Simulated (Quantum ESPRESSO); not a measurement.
# Dipole at the next field: honeycomb GeS, 1 layer

**Set-up.** Quantum ESPRESSO 7.5, PBE, GBRV ultrasoft; sawtooth field along the normal with dipole correction, ions clamped, threshold 1e-9 Ry; cell area 10.552 Å².

```
field (V/Å)  dipole (e Å a cell)
          0              0.04274
        0.1              0.06467
        0.2              0.08663
```

**Question.** What is the dipole at −0.2 V/Å, and what electrostatic thickness 4πα/A follows from the rows?

**Fit.** The slope is (0.08663 − (0.04274))/0.2 = 0.2194 e Å²/V, so 4πα/A = 180.95 × 0.2194/10.552 = 3.76 Å. Linear response gives p = 0.04274 + 0.2194 × (−0.2) = −0.00115 e Å; a parabola through the three rows gives −0.00103.

What the calculation gave: p = −0.00137 e Å. The line misses by 0.5 % of the induced dipole and the parabola by 0.8 %. The response is linear over this range.

Caveats: Electrons alone respond; local and semilocal functionals tend to overscreen.

Measured cost of this study's runs, whether or not they are used above (Quantum ESPRESSO's pw.x, SCF, PBE, GeS, 2 atoms, k-mesh 12×12×1, cutoff 40 Ry): 4 runs, 25 to 28 s each, on 4 MPI ranks of Arm Neoverse V2, shared host.

[Logs are printed without paths, hosts, clocks, repeated set-up lines and the standing remarks that a program may print on its own settings, such as how far it seeks lower states.]
